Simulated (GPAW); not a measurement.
# STM contrast on 1T-SrI2 monolayer

Wanted: filled- and empty-state images of 1T-SrI2 monolayer, with its work function.

Method: GPAW, PAW setups; layer in a repeated cell with vacuum, relaxation of atoms and in-plane cell, in the first sound run; inputs show where later runs differ, in GPAW 26.7.0.

### 1. Starting point

The cell holds 3 atoms: 2 I and 1 Sr. Cell: a = 4.522 Å, b = 4.522 Å, c = 17.912 Å, α = 90.0°, β = 90.0°, γ = 120.0°. Vacuum lies along c.

### 2. Relaxing the atoms

The atoms are relaxed first, since the surface dipole, and with it the work function, follows the positions of the outer layers.

run.py reads:

```python
import json
import numpy as np
from ase import Atoms
from ase.filters import FrechetCellFilter
from ase.optimize import BFGS
from gpaw import GPAW, PW

slab = Atoms(
    ['I', 'Sr', 'I'],
    positions=[
        [2.26118, 1.30549, 7.00000],
        [0.00000, 0.00000, 8.95618],
        [-0.00000, 2.61099, 10.91236]],
    cell=[[4.52236, 0.0, 0.0], [-2.26118, 3.91648, 0.0], [0.0, 0.0, 17.9124]],
    pbc=[True, True, True])

slab.calc = GPAW(mode=PW(600), xc='PBE', kpts={'size': (9, 9, 1), 'gamma': True},
                 occupations={'name': 'fermi-dirac', 'width': 0.05}, nbands='160%',
                 convergence={'density': 1e-05}, maxiter=200,
                 symmetry={'tolerance': 1e-3}, txt='slab.txt')
result = {}
# The in-plane cell is free; stress needs a cell that repeats along all three vectors
path = []
opt = BFGS(FrechetCellFilter(slab, mask=[1, 1, 0, 0, 0, 1]), maxstep=0.2)
opt.attach(lambda: path.append((slab.get_potential_energy(), slab.positions.tolist(), slab.get_forces().tolist())))
result['relaxed'] = bool(opt.run(fmax=0.02, steps=45))
result['path'] = path
result['cell'] = slab.cell.tolist()
print('in-plane lattice', slab.cell.cellpar().round(4)[[0, 1, 5]])
energy = slab.get_potential_energy()
fermi = slab.calc.get_fermi_level()
v = slab.calc.get_electrostatic_potential().mean((0, 1)) - fermi
n = slab.calc.get_pseudo_density().mean((0, 1))
L = slab.cell[2, 2]
z = np.arange(len(v)) * L / len(v)
low, high = slab.positions[:, 2].min(), slab.positions[:, 2].max()
below, above = np.interp([low - 4.8, high + 4.8], z, v)
slopes = [np.interp(x, z, np.gradient(v, z)) for x in (low - 4.8, high + 4.8)]
eps = np.array([[slab.calc.get_eigenvalues(k, s) for k in range(len(slab.calc.get_ibz_k_points()))]
                for s in range(slab.calc.get_number_of_spins())]) - fermi
top, bottom = eps[eps < 0].max(), eps[eps > 0].min()
dipole = slab.get_dipole_moment()[2]
print(f'energy {energy:.4f} eV, Fermi level {fermi:.4f} eV, dipole {dipole:.5f} e A')
print(f'potential 4.8 A off the faces, from the Fermi level: lower {below:.4f} eV, upper {above:.4f} eV')
print(f'slope of the potential there: lower {slopes[0]:.5f}, upper {slopes[1]:.5f} eV/A')
print(f'nearest levels on the mesh: {top:.4f} and {bottom:.4f} eV')
print('magnetic moment', round(slab.get_magnetic_moment(), 3))
result.update(energy=energy, fermi=fermi, dipole=dipole, below=below, above=above, slopes=slopes, edges=[top, bottom],
              z=z.tolist(), v=v.tolist(), n=n.tolist(), positions=slab.positions.tolist(),
              forces=slab.get_forces(apply_constraint=False).tolist(), moments=slab.get_magnetic_moments().tolist())
json.dump(result, open('result.json', 'w'))
```

On the command line:

```bash
OMP_NUM_THREADS=1 OPENBLAS_NUM_THREADS=1 python run.py
```

Log:

```text
Step          Energy          fmax
BFGS:    0       -9.758764        0.528460
BFGS:    1       -9.766515        0.491782
BFGS:    2       -9.821379        0.244580
BFGS:    3       -9.823919        0.257789
BFGS:    4       -9.831367        0.264570
BFGS:    5       -9.841782        0.232668
BFGS:    6       -9.855070        0.145936
BFGS:    7       -9.861773        0.065128
BFGS:    8       -9.862602        0.011749
in-plane lattice [  4.8458   4.8458 120.    ]
energy -9.8626 eV, Fermi level -1.7725 eV, dipole -0.00039 e A
potential 4.8 A off the faces, from the Fermi level: lower 4.8215 eV, upper 4.8227 eV
slope of the potential there: lower -0.00038, upper -0.00016 eV/A
nearest levels on the mesh: -2.0919 and 2.3007 eV
magnetic moment 0.0
```

The job ended after 4.3 min (1 thread of Intel Xeon 6975P-C (Granite Rapids), shared host; peak memory 0.45 GiB).

This step gave:

```yaml
dipole_along_the_normal: -3.90e-4 e·Å
levels_nearest_the_fermi_level_on_the_mesh: -2.092, 2.301 eV from the Fermi level
```

Table of electrostatic potential energy of an electron (without an applied field's), less the Fermi level, planar mean by z:

z (Å), electrostatic potential energy of an electron (without an applied field's), less the Fermi level, planar mean (eV) and a bar from the least value:
```
      0.0        4.8 ##############################
      0.5        4.8 ##############################
      1.0        4.8 ##############################
      1.5        4.8 ##############################
      2.0        4.8 ##############################
      2.5        4.8 ##############################
      3.0        4.8 ##############################
      3.5        4.8 ##############################
      4.0        4.8 ##############################
      4.5        4.8 ##############################
      5.0        4.8 ##############################
      5.5        4.5 #############################
      6.0        3.5 ###########################
      6.5       -0.4 ###################
      7.0       -8.8 
      7.5       -7.2 ####
      8.0       -2.0 ###############
      8.5       -4.7 #########
      9.0       -8.7 
      9.5       -3.8 ###########
     10.0       -2.4 ##############
     10.5       -8.4 #
     11.0       -7.5 ###
     11.5        0.7 #####################
     12.0        3.8 ############################
     12.5        4.6 #############################
     13.0        4.8 ##############################
     13.5        4.8 ##############################
     14.0        4.8 ##############################
     14.5        4.8 ##############################
     15.0        4.8 ##############################
     15.5        4.8 ##############################
     16.0        4.8 ##############################
     16.5        4.8 ##############################
     17.0        4.8 ##############################
     17.5        4.8 ##############################
```

The pseudo valence density, planar mean oscillates, so the rows of the table below give means over windows of 1.11 Å about each position, cut where the curve ends. Its maxima inside the range that stand out by 2 % of the span (Å: e/Å³): 6.7: 0.193, 7.7: 0.218, 8.9: 0.386, 10.2: 0.218, 11.3: 0.193. Its minima: 7.2: 0.0980, 8.0: 0.192, 9.9: 0.192, 10.7: 0.0980.

Pseudo valence density, planar mean against z; means over each step:

```tsv
z (Å)	pseudo valence density, planar mean (e/Å³)
2.77	6.9e-6
3.88	1.8e-4
4.99	0.00514
6.10	0.0896
7.21	0.160
8.32	0.250
9.43	0.275
10.54	0.163
11.65	0.112
12.76	0.00803
13.87	2.9e-4
14.98	1.1e-5
```

The relaxation lowered the energy of the cell by 0.104 eV (energies extrapolated to zero smearing; the optimiser's log prints free energies). The largest force left on a free atom is 5.5e-4 eV/Å.

### 3. Plane waves, PBE

The work function is the vacuum plateau of the electrostatic potential less the Fermi level; a dipole layer lets the two faces have plateaus of their own.

This step: GPAW, PAW setups; slab in vacuum (GPAW 26.7.0).

The cell differs from the one that the last finished run ended in (c 17.912 → 17.579 Å).

run.py reads:

```python
import json
import numpy as np
from ase import Atoms
from ase.dft.stm import STM
from gpaw import GPAW, PW

slab = Atoms(
    ['I', 'Sr', 'I'],
    positions=[
        [2.42292, 1.39887, 7.00000],
        [0.00000, 0.00000, 8.78937],
        [-0.00000, 2.79775, 10.57873]],
    cell=[[4.84584, -0.0, 0.0], [-2.42292, 4.19663, 0.0], [0.0, 0.0, 17.5787]],
    pbc=[True, True, False])

slab.calc = GPAW(mode=PW(400), xc='PBE', kpts={'size': (9, 9, 1), 'gamma': True},
                 occupations={'name': 'fermi-dirac', 'width': 0.05}, nbands='160%',
                 convergence={'density': 1e-05}, maxiter=200,
                 poissonsolver={'dipolelayer': 'xy'},
                 symmetry={'tolerance': 1e-3}, txt='slab.txt')
result = {}
energy = slab.get_potential_energy()
fermi = slab.calc.get_fermi_level()
v = slab.calc.get_electrostatic_potential().mean((0, 1)) - fermi
n = slab.calc.get_pseudo_density().mean((0, 1))
L = slab.cell[2, 2]
z = np.arange(len(v)) * L / len(v)
low, high = slab.positions[:, 2].min(), slab.positions[:, 2].max()
below, above = np.interp([low - 4.8, high + 4.8], z, v)
slopes = [np.interp(x, z, np.gradient(v, z)) for x in (low - 4.8, high + 4.8)]
eps = np.array([[slab.calc.get_eigenvalues(k, s) for k in range(len(slab.calc.get_ibz_k_points()))]
                for s in range(slab.calc.get_number_of_spins())]) - fermi
top, bottom = eps[eps < 0].max(), eps[eps > 0].min()
dipole = slab.get_dipole_moment()[2]
print(f'energy {energy:.4f} eV, Fermi level {fermi:.4f} eV, dipole {dipole:.5f} e A')
print(f'potential 4.8 A off the faces, from the Fermi level: lower {below:.4f} eV, upper {above:.4f} eV')
print(f'slope of the potential there: lower {slopes[0]:.5f}, upper {slopes[1]:.5f} eV/A')
print(f'nearest levels on the mesh: {top:.4f} and {bottom:.4f} eV')
print('magnetic moment', round(slab.get_magnetic_moment(), 3))
result.update(energy=energy, fermi=fermi, dipole=dipole, below=below, above=above, slopes=slopes, edges=[top, bottom],
              z=z.tolist(), v=v.tolist(), n=n.tolist(), positions=slab.positions.tolist(),
              forces=slab.get_forces(apply_constraint=False).tolist(), moments=slab.get_magnetic_moments().tolist())

# Images need the states of the whole zone, up to time reversal
slab.calc = slab.calc.fixed_density(symmetry={'point_group': False}, txt='states.txt', nbands='250%',
                                    convergence={'bands': 'CBM+1.8'})
stm = STM(slab)
result['stm'] = []
for bias in [-2.0, -1.0, 1.5]:
    height = high + 4.0
    current = stm.get_averaged_current(bias, height)
    x, y, h = stm.scan(bias, current)
    i, f = divmod(height / L * stm.ldos.shape[2], 1)
    I = abs((1 - f) * stm.ldos[:, :, int(i)] + f * stm.ldos[:, :, int(i) + 1])
    print(f'bias {bias} V: mean current at 4.0 A {current:.4e}, corrugation {np.ptp(h):.4f} A')
    result['stm'].append(dict(bias=bias, current=current, h=(h - high).tolist(), I=I.tolist()))
json.dump(result, open('result.json', 'w'))
```

Log:

```text
energy -9.8444 eV, Fermi level -1.3763 eV, dipole 0.00061 e A
potential 4.8 A off the faces, from the Fermi level: lower 4.4857 eV, upper 4.4817 eV
slope of the potential there: lower -0.00010, upper 0.00010 eV/A
nearest levels on the mesh: -2.4302 and 1.9618 eV
magnetic moment 0.0
bias -2.0 V: mean current at 4.0 A 0.0000e+00, corrugation 0.0000 A
bias -1.0 V: mean current at 4.0 A 0.0000e+00, corrugation 0.0000 A
bias 1.5 V: mean current at 4.0 A 0.0000e+00, corrugation 0.0000 A
```

The job ended after 74 s (1 thread; peak memory 0.46 GiB).

This step gave:

```yaml
dipole_along_the_normal: 6.06e-4 e·Å
levels_nearest_the_fermi_level_on_the_mesh: -2.430, 1.962 eV from the Fermi level
upper_work_function: 4.482 eV
lower_work_function: 4.486 eV
upper_ionisation_energy: 6.912 eV
```

The electrostatic potential energy of an electron (without an applied field's), less the Fermi level, planar mean by z:

```tsv
z (Å)	electrostatic potential energy of an electron (without an applied field's), less the Fermi level, planar mean (eV)
0.0	4.48
0.5	4.49
1.0	4.49
1.5	4.49
2.0	4.49
2.5	4.49
3.0	4.49
3.5	4.48
4.0	4.48
4.5	4.46
5.0	4.38
5.5	4.00
6.0	2.38
6.5	-3.32
7.0	-10.4
7.5	-5.11
8.0	-2.45
8.5	-7.08
9.0	-7.96
9.5	-2.78
10.0	-4.16
10.5	-10.3
11.0	-4.76
11.5	1.87
12.0	3.86
12.5	4.34
13.0	4.45
13.5	4.47
14.0	4.48
14.5	4.48
15.0	4.48
15.5	4.48
16.0	4.48
16.5	4.48
17.0	4.48
```

The pseudo valence density, planar mean oscillates, so the rows of the table below give means over windows of 1.15 Å about each position, cut where the curve ends. Its maxima inside the range that stand out by 2 % of the span (Å: e/Å³): 6.5: 0.193, 7.5: 0.218, 8.8: 0.393, 10.0: 0.218, 11.1: 0.193. Its minima: 6.9: 0.106, 8.0: 0.191, 9.6: 0.191, 10.7: 0.106.

Table of pseudo valence density, planar mean by z; means over each step:

```tsv
z (Å)	pseudo valence density, planar mean (e/Å³)
2.88	1.6e-5
4.02	4.8e-4
5.17	0.0147
6.33	0.133
7.47	0.176
8.62	0.311
9.77	0.207
10.92	0.148
12.07	0.0348
13.22	0.00133
14.37	4.1e-5
15.52	1.4e-6
```

The layer is gapped, so the Fermi level lies somewhere inside the gap, set by smearing and numerics, and these work functions are no property of the material; the band edges below the vacuum level are. The potential is flat to 1.0e-4 eV/Å where it is read, so the vacuum is wide enough. At -2, -1 and 1.5 V the search found no usable constant-current contour near the set height, since the window lies inside the gap and carries no current, so the printed corrugation is no image; it is left out.

### 4. Results

```json
{
  "work function, both faces (Fermi level placed in the gap by the smearing)": "4.48 eV",
  "ionisation energy from the upper face (highest filled level on the mesh)": "6.91 eV",
  "electron affinity from the upper face (lowest empty Kohn-Sham level on the mesh)": "2.52 eV",
  "dipole along the normal": "6.1e-4 e Å"
}
```

With plane waves and PBE the ionisation energy from the upper face is 6.91 eV and the Kohn-Sham electron affinity 2.52 eV. The levels nearest the Fermi level on the mesh lie 4.39 eV apart, so the slab is gapped there: the smearing puts the Fermi level inside the gap, and from either face the ionisation energy is the work function plus 2.4 eV. Both are Kohn-Sham levels on the mesh, and semilocal gaps are too small, so the affinity tends to come out too large and the ionisation energy too small. The starting lattice was a guess from atomic radii; the relaxation moved it by 7 %. With elements this heavy, spin-orbit coupling can move band edges by tenths of an eV. The small printed dipole stands for a step of -5.4 meV from the lower to the upper face, and the probes find -4.0 meV; values this small are near the numerical noise of both. The layer's cell and atoms come from the relaxation; spin-orbit coupling and temperature are left out.

[Logs are printed without paths, hosts, clocks, repeated set-up lines and the standing remarks that a program may print on its own settings, such as how far it seeks lower states.]

[Hosts, paths, dates, database ids (printed as entryN), source tags and the programs' standing remarks are cut or masked in the printed files.]
